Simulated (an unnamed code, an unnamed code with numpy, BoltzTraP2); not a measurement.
## KRbF2 (invented, CuAu-ordered zincblende type): Seebeck coefficient, 900 K against p-type doping, fitted and tested on a withheld row

System: KRbF2 (invented, CuAu-ordered zincblende type), 1 K, 1 Rb and 2 F in the cell, space group P-4m2. Cell as run: a = 4.330, b = 4.330, c = 6.104 Å, angles 90.0, 90.0, 90.0°, 4 atoms. From the study “Carriers in KRbF2 (invented, CuAu-ordered zincblende type)”.

Method: DFT PBE, scalar-relativistic, plane waves, PAW (unnamed code). Settings shared by all rows: cutoff 420 eV. Semilocal functionals usually give gaps that are too small, and light masses that are too light along with them. Spin–orbit coupling is left out, which can shift and split bands of the heavier elements. The structure was built on a prototype and is not known to exist; its stability against other structures was not tested.

Boltzmann transport in rigid bands with a constant relaxation time, without phonon drag. Mean of the diagonal.

Computed values, one withheld:

```csv
p-type doping (cm⁻³),"Seebeck coefficient, 900 K (μV/K)"
1.000e17,1130.8
1.000e18,932.3
3.000e18,?
1.000e19,733.9
3.000e19,639.3
1.000e20,535.5
3.000e20,440.9
1.000e21,337.3
```

Choose a law, fit it, and give the withheld Seebeck coefficient, 900 K (p-type doping = 3.000e18 cm⁻³).

**Law.** For a non-degenerate semiconductor the Seebeck coefficient moves by (k/e) ln 10 = 198 μV/K for each decade of carriers, a straight line in log10 n. Only rows with |S| over 200 μV/K (a picked bound, near the onset of degeneracy) and past any maximum of |S| are used. In symbols, S = c0 + c1 log10 n, with Seebeck coefficient, 900 K in μV/K.

**Fit.** Least squares on 7 rows: the means are 19.2791 for log10 n and 678.571 for the value; the sums about the means are Sxx = 11.8636 and Sxy = -2353.57. So c1 = Sxy/Sxx = -198.386 and c0 = 678.571 − c1 × 19.2791 = 4503.28.

```csv
p-type doping (cm⁻³),log10 n,computed,fit,computed − fit
1.000e17,17,1130.8,1130.72,0.08
1.000e18,18,932.3,932.33,-0.03
1.000e19,19,733.9,733.95,-0.05
3.000e19,19.477,639.3,639.32,-0.02
1.000e20,20,535.5,535.56,-0.06
3.000e20,20.477,440.9,440.93,-0.03
1.000e21,21,337.3,337.17,0.13
```

The slope is -198 μV/K a decade, 100 % of the non-degenerate 198.

**Prediction.** At p-type doping = 3.000e18 cm⁻³, log10 n = 18.477, so the law predicts 837.70 μV/K. The computed value is 837.7 μV/K, within one unit of its last digit of the prediction. The row lies between fitted rows, so this is an interpolation. The miss is of the size of the rounding of the printed values.

Measured cost of this study's runs, whether or not they are used above (unnamed code, PBE, KRbF2, 4 atoms, cutoff 420 eV), all on 2 threads of Arm Neoverse V2, shared host:

| run | k-mesh | dense mesh | runs | wall time |
| --- | --- | --- | --- | --- |
| SCF | 4×4×4 | – | 1 | 1.8 s |
| cell relaxation | 6×6×4 | – | 2 | 16 to 18 s each |
| SCF | 6×6×4 | – | 1 | 6.3 s |
| SCF, dense-mesh levels and bands, from a saved state | 6×6×4 | 14×14×10 | 1 | 31 s |
| SCF and states at listed k-points, from a saved state | 6×6×4 | – | 1 | 22 s |

[Launcher and loader lines and one remark on files are left out of these logs.]

[Logs are printed without paths, hosts, clocks, repeated set-up lines and the standing remarks that a program may print on its own settings, such as how far it seeks lower states.]

[Hosts, paths, dates, database ids (printed as entryN), source tags and the programs' standing remarks are cut or masked in the printed files.]
